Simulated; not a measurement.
Consider MoI2 (1T sheet).

The cell holds 3 atoms: 1 Mo and 2 I. Cell: a = 3.762 Å, b = 3.762 Å, c = 30.818 Å, α = 90.0°, β = 90.0°, γ = 120.0°. Vacuum lies along c.

```
Mo I
1.0
     0.00000    2.66001    2.66001
     2.66001   -2.66001    0.00000
    17.79296   17.79296  -17.79296
Mo I
1 2
Cartesian
  5.6318 5.6318 -5.6318
  8.4269 5.7669 -5.7669
  5.4967 5.4967 -2.8367
```

The structure was relaxed with PBE. The structure was generated from a model, not taken from a measurement. The runs that relaxed it are not among those shown. The program's search for lower electronic states was switched off, so nothing shows that the state found is the lowest. Spin-orbit coupling is left out unless a run names it. PAW set soft_2, made with PBE.

A constrained-RPA run (non-magnetic PBE; Mo d, bands v2 to c3, 6×6×1 mesh, medium accuracy) builds 5 functions on bands 3.9 eV wide, with 4.0 electrons in the window. The bare on-site interaction is 10.1 eV and the bare J 0.33 eV.

Estimate U, U′ and J.

On the Mo d shell, U = 3.00 eV (30 % of the bare value), U′ = 2.48 eV, J = 0.24 eV.

The parent state is non-magnetic and the interaction static (zero frequency); U depends on the window and the orbitals, so it belongs to this model alone.

Measured cost: 7.2 min on 4 threads of Arm Neoverse V1, shared host (SCF and constrained RPA, PBE, MoI2, 3 atoms, k-mesh 6×6×1, cutoff 420 eV, screening k-mesh 6×6×1).

[Paths, hosts, dates, memory and timing lines, banners, echoed tables and standing remarks are left out of the program output.]

[Logs are printed without paths, hosts, clocks, repeated set-up lines and the standing remarks that a program may print on its own settings, such as how far it seeks lower states.]

[Runs of the session that timed out or met a known fault of the program may be left out.]

[Hosts, paths, dates, database ids (printed as entryN), source tags and the programs' standing remarks are cut or masked in the printed files.]
